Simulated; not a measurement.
# Calculated records

**Stack of 1T-SiSe2 under 2H-TaSe2, upper layer turned by 180° in a perpendicular field**

The cell holds 6 atoms: 4 Se, 1 Si and 1 Ta. Its edges and angles: a = 3.451 Å, b = 3.451 Å, c = 27.257 Å, α = 90.0°, β = 90.0°, γ = 120.0°. Regions: layer 1: 1T-SiSe2, 3 atoms (2 Se and 1 Si); layer 2: 2H-TaSe2, 3 atoms (2 Se and 1 Ta). Vacuum lies along c.

```
method                                     : plane-wave DFT, PBE-D3(BJ), built-in PAW (and 1 further level or step)
program                                    : unnamed code
settings of one run                        : cutoff 420 eV, 18×18×1 k-mesh, smearing width 0.05 eV, 2 layers, stack of 1T-SiSe2 under 2H-TaSe2, upper layer turned by 180°, PAW set soft 2
cost                                       : 8 runs, 6.4 min in all on 4 threads of Intel Xeon Platinum 8375C at 2.90GHz (Ice Lake), shared host (the runs of this entry)
notes                                      : The program’s warnings: xc potential rough in thin density. There is no gap over 0.03 eV, with or without the field. The first relaxation ran with spin and lost its moment, and the later runs have none; other magnetic states were not tried. Spin-orbit coupling is left out, which matters for the bands of elements this heavy.
gap without field                          : none
work function, upper face                  : 5.45 eV
step between the vacuum levels             : 0.114 eV
equivalent conductor thickness, atoms held : 11.1 Å
```

The induced dipole equals that of a perfect conductor 11.13 Å thick, while the outer atoms lie 9.26 Å apart. The two faces differ: the vacuum level above lies 0.11 eV higher than the one below.

[Logs are printed without paths, hosts, clocks, repeated set-up lines and the standing remarks that a program may print on its own settings, such as how far it seeks lower states.]

[Hosts, paths, dates, database ids (printed as entryN), source tags and the programs' standing remarks are cut or masked in the printed files.]

[Maps of the electrostatic potential energy from the program leave out the sawtooth potential of an applied field or a dipole correction, so their vacuum need not be flat; planar profiles and work functions include it.]
